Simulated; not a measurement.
# Core levels in a random alloy: Al20Ag7 (Al on 74 % of the Ag sites, one arrangement)

Wanted: how composition and neighbours shift and broaden the core lines of Al20Ag7 (Al on 74 % of the Ag sites, one arrangement). Spin–orbit coupling is left out of the bands throughout.

Calculated with an electronic-structure code; DFT, LDA, plane-wave PAW, default files, scalar-relativistic.

## Step 1: The starting structure

The cell holds 27 atoms: 20 Al and 7 Ag. Cell: a = 8.630 Å, b = 8.630 Å, c = 8.630 Å, α = 60.0°, β = 60.0°, γ = 60.0°. It derives from Ag and Al. How the cell was made: random alloy; site: Ag; solute: Al; fraction 0.7407; sites picked by the rule 'random', which a small cell need not show; lattice typed at the start.

## Step 2: Relaxing the atoms

Atoms near a foreign or missing neighbour move off the ideal sites, so they are relaxed first.

The input, input.yaml:

```yaml
crystal:
  lattice:
    - [0.0, 6.1020903179, 6.1020903179]
    - [6.1020903179, 0.0, 6.1020903179]
    - [6.1020903179, 6.1020903179, 0.0]
  atoms:
    - { symbol: Al, position: [0.0, 0.0, 0.0] }
    - { symbol: Al, position: [0.0, 0.0, 0.3333333333] }
    - { symbol: Al, position: [0.0, 0.0, 0.6666666667] }
    - { symbol: Al, position: [0.0, 0.3333333333, 0.0] }
    - { symbol: Al, position: [0.0, 0.3333333333, 0.3333333333] }
    - { symbol: Ag, position: [0.0, 0.3333333333, 0.6666666667] }
    - { symbol: Al, position: [0.0, 0.6666666667, 0.0] }
    - { symbol: Ag, position: [0.0, 0.6666666667, 0.3333333333] }
    - { symbol: Al, position: [0.0, 0.6666666667, 0.6666666667] }
    - { symbol: Al, position: [0.3333333333, 0.0, 0.0] }
    - { symbol: Al, position: [0.3333333333, 0.0, 0.3333333333] }
    - { symbol: Al, position: [0.3333333333, 0.0, 0.6666666667] }
    - { symbol: Al, position: [0.3333333333, 0.3333333333, 0.0] }
    - { symbol: Al, position: [0.3333333333, 0.3333333333, 0.3333333333] }
    - { symbol: Al, position: [0.3333333333, 0.3333333333, 0.6666666667] }
    - { symbol: Al, position: [0.3333333333, 0.6666666667, 0.0] }
    - { symbol: Ag, position: [0.3333333333, 0.6666666667, 0.3333333333] }
    - { symbol: Al, position: [0.3333333333, 0.6666666667, 0.6666666667] }
    - { symbol: Ag, position: [0.6666666667, 0.0, 0.0] }
    - { symbol: Al, position: [0.6666666667, 0.0, 0.3333333333] }
    - { symbol: Ag, position: [0.6666666667, 0.0, 0.6666666667] }
    - { symbol: Al, position: [0.6666666667, 0.3333333333, 0.0] }
    - { symbol: Al, position: [0.6666666667, 0.3333333333, 0.3333333333] }
    - { symbol: Al, position: [0.6666666667, 0.3333333333, 0.6666666667] }
    - { symbol: Al, position: [0.6666666667, 0.6666666667, 0.0] }
    - { symbol: Ag, position: [0.6666666667, 0.6666666667, 0.3333333333] }
    - { symbol: Ag, position: [0.6666666667, 0.6666666667, 0.6666666667] }
kpoints:
  mp_grid: { grid: [4, 4, 4] }
scf:
  occupations: { method: fermi_dirac, width: 0.08 }
  n_extra_bands: 27
hamiltonian:
  xc: lda
  pseudopotentials: { kind: paw }
output:
  forces: true
relax:
  f_tol: 0.04
  max_steps: 35
  cell: {}
```

Run with:

```sh
$ dft run input.yaml --threads 4 --pin off --max-ram 14336MiB --backend cpu --events-out ev --progress --plain --runs-dir out
```

Numbers of over 12 decimals in the logs are rounded to 6 here.

What it wrote:

```text
scf.n_extra_bands = 27 over 97 filled bands (N_el = 193.0): the run solves 124 bands
Engine: dft, x86_64-unknown-linux-gnu
Pseudopotentials: kind: paw
Pseudopotential: Al, paw, valence charge 3, recommended cutoff 420 eV (normal), Al.paw
Pseudopotential: Ag, paw, valence charge 19, recommended cutoff 420 eV (normal), Ag.paw
Functional definition: SPW92
  exchange = slater_x
  correlation = pw_c
Crystal: 27 atoms, lattice volume = 454.429 Å³
Basis set: ecut = 420 eV, 8801 PW (Γ)
Bands: 124, of which v1, the nominal top of the filled ones, is band 97 counted from 1 (96 counted from 0)
Symmetry: 1 space group operations
Space group: P1 (ITA 1), of the structure as read, at distance tolerance 7.7e-5 Å
k-points: 36 of 64 (time reversal used)
Non-local potential: Al, projectors of the file, l = 0: 2, l = 1: 2, l = 2: 1
Non-local potential: Ag, projectors of the file, l = 0: 3, l = 1: 2, l = 2: 2, l = 3: 1
PAW form: soft (Blöchl's): semilocal exchange-correlation on the pseudo side does not see the compensation charge
PAW frozen core: Al, regenerated for the run's functional, and the local potential with it (the file was generated under x = pbe(κ = 0.804, μ = 0.219515), c = pbe(β = 0.066725))
PAW frozen core: Ag, regenerated for the run's functional, and the local potential with it (the file was generated under x = pbe(κ = 0.804, μ = 0.219515), c = pbe(β = 0.066725))
PAW one-centre angular grid: Al, 110 points (default); XC on 64 Gauss nodes
PAW one-centre angular grid: Ag, 590 points (default); XC on 64 Gauss nodes
Initial density: superposition of atomic densities (neutral atoms: chi_scale 0, normalization atom), corrected by the library's trained network
Initial wavefunctions: pseudopotential atomic-orbital guess
Functional: x = slater, c = lda
SCF iter   1: F=—  HF=-62464.742757 eV  |F-HF|=—  |Δ(HF+E_count)|=         —  Δρ=6.79e-3  dr2=2.14e-1  ethr=1.77e-3  ⟨swp⟩=6.6  Hψ=17732  notcnv=0  defer=165
preconditioner: auto → Kerker (q_TF=auto, 2.365 Å⁻¹)  [metal: Δε(μ)=0.002 eV  Ē_g=7.328 eV  σ=0.080 eV  W_gap=0.01  n_scr=112 (ndim 8)  ℏωp=20.4 eV  f_vac=0.000  D(μ)=13.52/eV (n_scr^D=112)]
SCF iter   2: F=—  HF=-62464.708851 eV  |F-HF|=—  |Δ(HF+E_count)|=   3.39e-2  Δρ=3.11e-3  dr2=9.10e-2  ethr=1.11e-4  ⟨swp⟩=2.1  Hψ=6624  notcnv=0  defer=203
SCF iter   3: F=—  HF=-62464.694437 eV  |F-HF|=—  |Δ(HF+E_count)|=   1.44e-2  Δρ=1.45e-3  dr2=2.55e-2  ethr=4.71e-5  ⟨swp⟩=1.0  Hψ=4142  notcnv=0  defer=203
SCF iter   4: F=—  HF=-62464.688810 eV  |F-HF|=—  |Δ(HF+E_count)|=   5.63e-3  Δρ=2.18e-4  dr2=1.54e-4  ethr=1.32e-5  ⟨swp⟩=2.0  Hψ=4890  notcnv=0  defer=203
SCF iter   5: F=—  HF=-62464.688852 eV  |F-HF|=—  |Δ(HF+E_count)|=   4.22e-5  Δρ=5.78e-5  dr2=1.61e-5  ethr=7.96e-8  ⟨swp⟩=2.5  Hψ=6702  notcnv=0  defer=203
SCF iter   6: F=—  HF=-62464.689268 eV  |F-HF|=—  |Δ(HF+E_count)|=   4.16e-4  Δρ=3.72e-5  dr2=6.41e-6  ethr=8.36e-9  ⟨swp⟩=2.0  Hψ=7603  notcnv=0  defer=203
SCF iter   7: F=—  HF=-62464.689266 eV  |F-HF|=—  |Δ(HF+E_count)|=   1.40e-6  Δρ=7.21e-6  dr2=3.41e-7  ethr=3.32e-9  ⟨swp⟩=2.1  Hψ=6654  notcnv=0  defer=203
SCF iter   8: F=-62464.689266 eV  HF=-62464.689266 eV  |F-HF|=1.17e-8  |Δ(HF+E_count)|=   6.64e-8  Δρ=1.37e-6  dr2=1.60e-8  ethr=5.18e-11  ⟨swp⟩=4.0  Hψ=12456  notcnv=0
SCF 1 converged in 8 iterations: F = -62464.689266 eV  dr2 = 1.60e-8
  greatest PAW one-centre occupation: 1.003 electrons in one spin orbital (limit 2), on the Ag atom at site 20 (counted from 0), in its partial waves of l = 0
relax step   1: F+E_penalty+E_count = -62464.68926623 eV  Δ(F+E_penalty+E_count) = +0.000e0 eV  max|allowed force component| = 2.324e-1 eV/Å  Δτ_max = 0.0000 Å  P = -5.224 GPa  Ω = 454.429 Å³  (8 SCF iters, dr2 threshold 1.00e-7 eV, accepted)
Crystal: 27 atoms, lattice volume = 408.423 Å³
Basis set: ecut = 420 eV, 7917 PW (Γ)
Initial density: handed on by an earlier stage of this run
Initial wavefunctions: those handed on with the density
iter 1 solved again at ethr=1.66e-3 eV; its pass at ethr=3.10e-3 eV (dr2=3.21e0 eV) is discarded
SCF iter   1: F=—  HF=-62465.600567 eV  |F-HF|=—  |Δ(HF+E_count)|=         —  Δρ=1.87e-2  dr2=3.19e0  ethr=1.66e-3  ⟨swp⟩=4.7  Hψ=23063  notcnv=0  defer=3
preconditioner: auto → Kerker (q_TF=auto, 2.408 Å⁻¹)  [metal: Δε(μ)=0.001 eV  Ē_g=7.743 eV  σ=0.080 eV  W_gap=0.00  n_scr=112 (ndim 8)  ℏωp=21.5 eV  f_vac=0.000  D(μ)=11.78/eV (n_scr^D=64)]
SCF iter   2: F=—  HF=-62465.044865 eV  |F-HF|=—  |Δ(HF+E_count)|=   5.56e-1  Δρ=6.39e-3  dr2=3.43e-1  ethr=1.66e-3  ⟨swp⟩=2.6  Hψ=7269  notcnv=0  defer=80
SCF iter   3: F=—  HF=-62464.983068 eV  |F-HF|=—  |Δ(HF+E_count)|=   6.18e-2  Δρ=3.03e-3  dr2=1.13e-1  ethr=1.77e-4  ⟨swp⟩=1.0  Hψ=4916  notcnv=0  defer=87
SCF iter   4: F=—  HF=-62464.959188 eV  |F-HF|=—  |Δ(HF+E_count)|=   2.39e-2  Δρ=4.74e-4  dr2=2.17e-3  ethr=5.87e-5  ⟨swp⟩=2.1  Hψ=5176  notcnv=0  defer=87
SCF iter   5: F=—  HF=-62464.959037 eV  |F-HF|=—  |Δ(HF+E_count)|=   1.52e-4  Δρ=2.23e-4  dr2=1.82e-4  ethr=1.12e-6  ⟨swp⟩=2.3  Hψ=6542  notcnv=0  defer=87
SCF iter   6: F=—  HF=-62464.959001 eV  |F-HF|=—  |Δ(HF+E_count)|=   3.61e-5  Δρ=8.27e-5  dr2=3.29e-5  ethr=9.45e-8  ⟨swp⟩=2.0  Hψ=7397  notcnv=0  defer=119
SCF iter   7: F=—  HF=-62464.958995 eV  |F-HF|=—  |Δ(HF+E_count)|=   5.52e-6  Δρ=2.05e-5  dr2=3.18e-6  ethr=1.70e-8  ⟨swp⟩=2.8  Hψ=7227  notcnv=0  defer=119
SCF iter   8: F=-62464.958995 eV  HF=-62464.958995 eV  |F-HF|=9.93e-8  |Δ(HF+E_count)|=   5.65e-7  Δρ=4.25e-6  dr2=1.28e-7  ethr=1.40e-9  ⟨swp⟩=3.8  Hψ=11534  notcnv=0
SCF 2 converged in 8 iterations: F = -62464.958995 eV  dr2 = 1.28e-7
  greatest PAW one-centre occupation: 1.003 electrons in one spin orbital (limit 2), on the Ag atom at site 18 (counted from 0), in its partial waves of l = 0
relax step   2: F+E_penalty+E_count = -62464.95899458 eV  Δ(F+E_penalty+E_count) = -2.697e-1 eV  max|allowed force component| = 2.041e-1 eV/Å  Δτ_max = 0.0836 Å  P = +5.204 GPa  Ω = 408.423 Å³  energy of the carried Pulay correction = +1.672e-2 eV  (8 SCF iters, dr2 threshold 2.70e-6 eV, accepted)
Crystal: 27 atoms, lattice volume = 429.558 Å³
Basis set: ecut = 420 eV, 8403 PW (Γ)
iter 1 solved again at ethr=3.72e-4 eV; its pass at ethr=3.10e-3 eV (dr2=7.19e-1 eV) is discarded
SCF iter   1: F=—  HF=-62465.423487 eV  |F-HF|=—  |Δ(HF+E_count)|=         —  Δρ=8.31e-3  dr2=7.40e-1  ethr=3.72e-4  ⟨swp⟩=4.0  Hψ=19023  notcnv=0
preconditioner: auto → Kerker (q_TF=auto, 2.388 Å⁻¹)  [metal: Δε(μ)=0.014 eV  Ē_g=7.831 eV  σ=0.080 eV  W_gap=0.04  n_scr=112 (ndim 8)  ℏωp=21.0 eV  f_vac=0.000  D(μ)=11.88/eV (n_scr^D=64)]
[...]
relax step  14: F+E_penalty+E_count = -62465.34603834 eV  Δ(F+E_penalty+E_count) = +4.986e-3 eV  max|allowed force component| = 1.028e-2 eV/Å  Δτ_max = 0.0000 Å  P = -0.034 GPa  Ω = 428.952 Å³  stress off target by 6.84e-2 GPa  SCF on the basis re-selected at this cell (its energy is not comparable with the rows above)  (5 SCF iters)
relax step  15: F+E_penalty+E_count = -62465.34613196 eV  Δ(F+E_penalty+E_count) = -9.362e-5 eV  max|allowed force component| = 1.378e-2 eV/Å  Δτ_max = 0.0044 Å  P = +0.046 GPa  Ω = 428.637 Å³  energy of the carried Pulay correction = +1.090e-4 eV  (7 SCF iters, dr2 threshold 1.17e-8 eV, rejected (line search))
relax step  16: F+E_penalty+E_count = -62465.34625756 eV  Δ(F+E_penalty+E_count) = -2.192e-4 eV  max|allowed force component| = 3.570e-3 eV/Å  Δτ_max = 0.0028 Å  P = +0.001 GPa  Ω = 428.809 Å³  energy of the carried Pulay correction = +4.976e-5 eV  (8 SCF iters, accepted)
iter 1 solved again at ethr=4.73e-7 eV; its pass at ethr=3.10e-3 eV (dr2=9.12e-4 eV) is discarded
SCF iter   1: F=—  HF=-62465.345901 eV  |F-HF|=—  |Δ(HF+E_count)|=         —  Δρ=1.19e-6  dr2=1.07e-9  ethr=4.73e-7  ⟨swp⟩=3.1  Hψ=29370  notcnv=0
eigensolver tolerance schedule: the retry pair's looser diagonalisation over-reported the residual by 856650.28 of it (diagonalisation noise at an unbounded share of the residual, at the tolerance the schedule requests for it); recorded, not acted on — ethr = c·dr2/N_el stays at c = 1.0e-1
preconditioner: auto → Kerker (q_TF=auto, 2.388 Å⁻¹)  [metal: Δε(μ)=0.013 eV  Ē_g=7.723 eV  σ=0.080 eV  W_gap=0.04  n_scr=108 (ndim 8)  ℏωp=21.0 eV  f_vac=0.000  D(μ)=8.70/eV (n_scr^D=58)]
SCF iter   2: F=—  HF=-62465.346213 eV  |F-HF|=—  |Δ(HF+E_count)|=   3.12e-4  Δρ=5.93e-7  dr2=1.88e-10  ethr=1.00e-12  ⟨swp⟩=3.0  Hψ=20392  notcnv=0
SCF iter   3: F=-62465.346213 eV  HF=-62465.346213 eV  |F-HF|=1.16e-10  |Δ(HF+E_count)|=  5.38e-10  Δρ=3.04e-7  dr2=5.45e-11  ethr=1.00e-12  ⟨swp⟩=2.0  Hψ=11876  notcnv=0
SCF 17 converged in 3 iterations: F = -62465.346213 eV  dr2 = 5.45e-11
relax step  17: F+E_penalty+E_count = -62465.34621314 eV  Δ(F+E_penalty+E_count) = +4.442e-5 eV  max|allowed force component| = 3.569e-3 eV/Å  Δτ_max = 0.0000 Å  P = +0.000 GPa  Ω = 428.809 Å³  stress off target by 2.54e-2 GPa  SCF on the basis re-selected at this cell (its energy is not comparable with the rows above)  (3 SCF iters)
basis re-selected at this cell: Δ(F+E_penalty+E_count) = +4.442e-5 eV, ΔP = -0.000 GPa vs the last step (what re-selecting the basis moved, of the pressure what is left beyond the Pulay correction that the steps carried, after the strain that the cell walked since its last selection, with what the two solves' SCF thresholds leave and, on support functions, any second-order correction that the steps lacked; it is no m [...]
SCF converged after 3 iterations
Free energy (F): -62465.346213 eV
Harris-Foulkes:  -62465.346213 eV  (|F-HF|=1.16e-10)
Internal energy: -62465.159299 eV  (E = F + TS)
E sigma→0 (E₀):  -62465.252756 eV
Entropy (-TS):   -0.186914 eV (-6.923 meV/atom)
Fermi energy:    11.199180 eV
--- Per-component energies (eV) ---
  E_band       = -2232.093502
  E_kinetic    = 4162.750684
  E_local      = -28388.894341  (includes V_loc(G=0)·N_el)
  E_nonlocal   = 810.679395
  E_hartree    = 13191.125520
  E_xc         = -2085.885031
  E_vxc        = -2245.770790  (∫ρ·V_xc dr)
  E_paw        = -35245.576907  (= ΣΔE_a)
  E_vpaw       = -2953.111226  (= ΣTr[D̂ρ^β])
  E_aug_tail   = 0.001729  (compensation charges beyond the density's cutoff)
  E_ewald      = -14915.548331
  E_core_change = 6.187983  (= ΣΔE_core)
  E_smearing   = -0.186914  (= −TS)
  E_closure    = 0.000000  (closes the sum)
  Σ components = -62465.346213   (vs F -62465.346213, Δ=0.00e0)
--- Forces (eV/Å), atoms counted from 1 ---
  atom   1  Al    -0.00136948    -0.00023226    -0.00018060
  atom   2  Al     0.00141189    -0.00085459    -0.00352607
  atom   3  Al     0.00317595    -0.00106346    -0.00012257
  atom   4  Al     0.00064307    -0.00087582     0.00054036
  atom   5  Al     0.00095739    -0.00067029     0.00026286
  atom   6  Ag    -0.00223331    -0.00113639    -0.00206989
  atom   7  Al     0.00306091     0.00035077     0.00226241
  atom   8  Ag     0.00088845    -0.00059470     0.00082116
  atom   9  Al     0.00000670    -0.00319328     0.00068765
  atom  10  Al    -0.00208367     0.00121832     0.00032698
  atom  11  Al     0.00063391    -0.00124395     0.00069868
  atom  12  Al     0.00173621     0.00144723     0.00066733
  atom  13  Al     0.00136022    -0.00020185     0.00219182
  atom  14  Al    -0.00006728     0.00136336     0.00005959
  atom  15  Al    -0.00201895    -0.00060509    -0.00138687
  atom  16  Al    -0.00035861    -0.00103126    -0.00093915
  atom  17  Ag    -0.00132271     0.00089211    -0.00002350
  atom  18  Al     0.00110177     0.00247619     0.00044182
  atom  19  Ag    -0.00167902     0.00208398     0.00138741
  atom  20  Al    -0.00172497     0.00273245     0.00183549
  atom  21  Ag     0.00204213    -0.00002975     0.00036402
  atom  22  Al    -0.00189095    -0.00356930     0.00061500
  atom  23  Al     0.00066994     0.00174126    -0.00197336
  atom  24  Al    -0.00121350    -0.00010035    -0.00059577
  atom  25  Al    -0.00013464    -0.00171058    -0.00114113
  atom  26  Ag     0.00063863     0.00281248    -0.00039467
  atom  27  Ag    -0.00223004    -0.00000088    -0.00080553
  max |Σ_I F_I| component: 4.36e-6 eV/Å
--- Stress (GPa, compression-positive) ---
        0.019516      -0.001160      -0.004454
       -0.001160       0.006213      -0.004395
       -0.004454      -0.004395      -0.024358
  P = ⅓ Tr σ = 0.0005 GPa (0.005 kbar)
--- Relaxed structure (15 steps of the walk, 12 accepted, 2 SCFs on fresh bases) ---
  F+E_penalty+E_count = -62465.34621314 eV   max|allowed force component| = 3.569e-3 eV/Å   (the final SCF, on the basis selected at the relaxed cell)
  cell:  # Å, volume = 428.8090 Å³
    - [0.117636, 6.208191, 6.106899]
    - [5.952222, 0.273273, 5.951262]
    - [6.074124, 6.174456, 0.151371]
  atoms:
    - { symbol: Al, position: [0.00360221, 0.00329636, 0.00203828] }
    - { symbol: Al, position: [0.00505178, 0.00304298, 0.331110] }
    - { symbol: Al, position: [0.00144271, 0.000650738, 0.667023] }
    - { symbol: Al, position: [0.00200773, 0.335959, -0.000277856] }
    - { symbol: Al, position: [0.00206538, 0.337610, 0.337917] }
    - { symbol: Ag, position: [0.00465243, 0.325944, 0.670171] }
    - { symbol: Al, position: [-0.00589685, 0.671549, 0.00355317] }
    - { symbol: Ag, position: [-0.00239022, 0.676921, 0.328394] }
    - { symbol: Al, position: [-0.00444868, 0.664417, 0.660387] }
    - { symbol: Al, position: [0.336170, 0.000623398, -0.000916716] }
    - { symbol: Al, position: [0.336379, -0.00413216, 0.327409] }
    - { symbol: Al, position: [0.335469, -0.000899571, 0.670572] }
    - { symbol: Al, position: [0.331154, 0.333644, 0.000482205] }
    - { symbol: Al, position: [0.328246, 0.330777, 0.334874] }
    - { symbol: Al, position: [0.334269, 0.332461, 0.664383] }
    - { symbol: Al, position: [0.332286, 0.665486, 0.00582548] }
    - { symbol: Ag, position: [0.337217, 0.658767, 0.331084] }
    - { symbol: Al, position: [0.330493, 0.665821, 0.664623] }
    - { symbol: Ag, position: [0.665917, 0.00288583, -0.00375069] }
    - { symbol: Al, position: [0.663008, -0.00703147, 0.332471] }
    - { symbol: Ag, position: [0.670262, 0.007105, 0.659511] }
    - { symbol: Al, position: [0.667502, 0.330645, 0.000112123] }
    - { symbol: Al, position: [0.668012, 0.332550, 0.329832] }
    - { symbol: Al, position: [0.668864, 0.335211, 0.668089] }
    - { symbol: Al, position: [0.667043, 0.671553, -0.00136829] }
    - { symbol: Ag, position: [0.665882, 0.657765, 0.338640] }
    - { symbol: Ag, position: [0.655741, 0.667379, 0.677811] }
```

Elapsed: 19 min, on 4 threads of Intel Xeon at 2.50GHz (Skylake/Cascade Lake), shared host; peak memory 2.3 GiB; 71 min of CPU time.

Step by step:

```csv
step,energy less that of the first step (eV),largest force component (eV/Å),pressure (GPa),volume (Å³)
1,0.0000,0.2324,-5.22,454.43
2,-0.2697,0.2041,5.20,408.42
3,-0.5787,0.0593,-0.50,429.56
4,-0.6188,0.0850,0.40,426.48
5,-0.6380,0.0681,0.30,426.97
6,-0.6490,0.0221,-0.02,428.62
7,-0.6504,0.0547,-0.04,428.77
8,-0.6541,0.0399,0.01,428.60
9,-0.6384,0.0654,0.30,428.27
10,-0.6576,0.0205,-0.06,429.01
11,-0.6600,0.0245,0.04,428.74
12,-0.6579,0.0324,0.01,429.00
13,-0.6618,0.0103,-0.01,428.95
14*,-0.6568,0.0103,-0.03,428.95
15,-0.6569,0.0138,0.05,428.64
16,-0.6570,0.0036,0.00,428.81
17*,-0.6569,0.0036,0.00,428.81
```

Relaxation steps marked * repeat the geometry before them on a plane-wave basis chosen anew for their cell, so energy and pressure can jump there. Relaxation steps 9, 12, 15 were tried and not accepted.

```csv
cell as run,before,after,change
a (Å),8.630,8.709,+0.9 %
b (Å),8.630,8.421,-2.4 %
c (Å),8.630,8.663,+0.4 %
α (°),60.00,57.92,-3.5 %
β (°),60.00,58.01,-3.3 %
γ (°),60.00,58.12,-3.1 %
volume (Å³/atom),16.83,15.88,-5.6 %
```

The atoms that moved most (Å, as changes of fractional coordinates times the final cell):

```csv
atom,dx,dy,dz,length
Al9,-0.052,-0.067,-0.042,0.094
Ag27,0.071,0.001,-0.061,0.093
Al20,-0.048,-0.030,-0.064,0.085
Al5,0.054,0.042,0.039,0.078
Ag8,0.031,-0.043,0.046,0.070
Ag21,-0.001,-0.020,0.063,0.066
Ag26,-0.021,0.025,-0.057,0.066
Ag17,-0.060,0.008,-0.024,0.065
```

This step gave:

| Property | Result |
| --- | --- |
| free energy | -62465.3462 eV |
| energy at zero smearing | -62465.2528 eV |
| smearing term TS | 0.1869 eV |
| Fermi energy | 11.20 eV |
| symmetry operations | 1 |
| pressure | 4.57e-4 GPa |

The relaxation ends with a largest force component of 0.0036 eV/Å and a pressure of 0.00 GPa.

(Part 1 of 3 ends here.)

[Logs are printed without paths, hosts, clocks, repeated set-up lines and the standing remarks that a program may print on its own settings, such as how far it seeks lower states.]

[Hosts, paths, dates, database ids (printed as entryN), source tags and the programs' standing remarks are cut or masked in the printed files.]

[Maps of the electrostatic potential energy from the program leave out the sawtooth potential of an applied field or a dipole correction, so their vacuum need not be flat; work functions include it.]
